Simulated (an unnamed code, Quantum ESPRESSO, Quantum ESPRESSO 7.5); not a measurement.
## Evanescent states of CsPbCl3, cubic perovskite type, lattice constant set to 5.73 Å

How good a tunnel barrier is CsPbCl3, cubic perovskite type, lattice constant set to 5.73 Å?

Calculated with Quantum ESPRESSO 7.5; plane-wave DFT, PBE, GBRV ultrasoft pseudopotentials (cross-check by the unnamed code with PAW datasets).

## Step 1: Set-up

The structure is cubic, space group Pm-3m (No. 221). The conventional cell has a = 5.730 Å, b = 5.730 Å, c = 5.730 Å, α = 90.00°, β = 90.00°, γ = 90.00°. Cs has 12 Cl at 4.05 Å nearest. Nearest to Cl lie 2 Pb at 2.87 Å and 4 Cs at 4.05 Å. Pb has 6 Cl at 2.87 Å nearest. Farther neighbours and most contacts between anions are not listed.

## Step 2: SCF with pw.x

pwcond needs a cell whose third axis lies along the current and stands perpendicular to the other two.

scf.in reads:

```
&control
  prefix = 'scf'
  outdir = './out'
  pseudo_dir = './pseudo'
  calculation = 'scf'
  tprnfor = .true.
/
&system
  ibrav = 0
  nat = 5
  ntyp = 3
  ecutwfc = 40
  ecutrho = 200
  occupations = 'fixed'
  nbnd = 26
/
&electrons
  conv_thr = 1e-09
  mixing_beta = 0.6
  electron_maxstep = 120
/
ATOMIC_SPECIES
  Cs  132.9055  cs_pbe_v1.uspp.F.UPF
  Cl  35.4500  cl_pbe_v1.4.uspp.F.UPF
  Pb  207.2000  pb_pbe_v1.uspp.F.UPF
CELL_PARAMETERS angstrom
  5.73000000000000 0.00000000000000 0.00000000000000
  0.00000000000000 5.73000000000000 0.00000000000000
  0.00000000000000 0.00000000000000 5.73000000000000
ATOMIC_POSITIONS crystal
  Cs  0.000000000000 0.000000000000 0.000000000000
  Cl  0.500000000000 0.500000000000 0.000000000000
  Pb  0.500000000000 0.500000000000 0.500000000000
  Cl  0.500000000000 0.000000000000 0.500000000000
  Cl  0.000000000000 0.500000000000 0.500000000000
K_POINTS automatic
  6 6 6 0 0 0
```

On the command line:

```console
> OMP_NUM_THREADS=1 mpirun -n 2 pw.x -nk 2 -in scf.in > scf.out
```

Then come: complex bands with pwcond.x; complex band structure; complex bands with pwcond.x, with nenergy = 1; cross-check with the unnamed code; A check by hand. Settings of the main run: cutoff 40 Ry, fixed occupations, nbnd 26, SCF threshold 1.00e-9 Ry, gbrv-pbe-1.5 potentials, 6×6×6 k-mesh.

What does the calculation give for the smallest κ at mid-gap among the four k points, at (1/2, 1/2); peak of the smallest κ in the stop band at the zone centre; and peak at the zone centre by the unnamed code?

With a gap of 2.21 eV on the mesh, the smallest κ at mid-gap among the four k points, at (1/2, 1/2) is 0.142 Å⁻¹ (PBE, GBRV ultrasoft). For a barrier with the Fermi level at mid-gap the slowest state found, at (1/2, 1/2), loses a factor of ten in probability every 8.1 Å or so. Stop bands away from the zone centre are mostly wider than the gap, so their peaks can lie above the conduction bottom.

```
smallest κ at mid-gap among the four k points, at (1/2, 1/2)         : 0.142 Å⁻¹
peak of the smallest κ in the stop band at the zone centre           : 0.218 Å⁻¹
peak of the smallest κ in the stop band at (1/2, 0)                  : 0.186 Å⁻¹
peak of the smallest κ in the stop band at (1/2, 1/2)                : 0.143 Å⁻¹
peak of the smallest κ in the stop band at (1/4, 0)                  : 0.205 Å⁻¹
energy of the peak at the zone centre, over the highest filled level : 0.64 eV
peak at the zone centre by unnamed                                   : 0.217 Å⁻¹
```

At the zone centre pwcond's peak is 0.218 and the unnamed code's 0.217 1/Å, 0 % apart. A semilocal gap is too small, often by a third to a half and by more in narrow-gap crystals, so real barriers decay faster. Spin-orbit coupling is left out; depending on the atoms that carry the levels of interest, it can split and shift them by tenths of an eV to an eV or more.

Wall times in the study that this comes from, which may hold more runs than are used here (PBE, CsPbCl3, 5 atoms), on shared hosts:

| program | run | k-mesh | cutoff | hardware | wall time |
| --- | --- | --- | --- | --- | --- |
| unnamed code | SCF and transmission | 6×6×6 | 420 eV | 2 threads of Arm Neoverse N1 | 2.7 min |

Each time is that of one step. Some steps read the files of earlier runs, which need not all be listed here.

[Logs are printed without paths, hosts, clocks, repeated set-up lines and the standing remarks that a program may print on its own settings, such as how far it seeks lower states.]

[Hosts, paths, dates, database ids (printed as entryN), source tags and the programs' standing remarks are cut or masked in the printed files.]

[Maps of the electrostatic potential energy from the unnamed code leave out the sawtooth potential of an applied field or a dipole correction, so their vacuum need not be flat; planar profiles and work functions include it.]
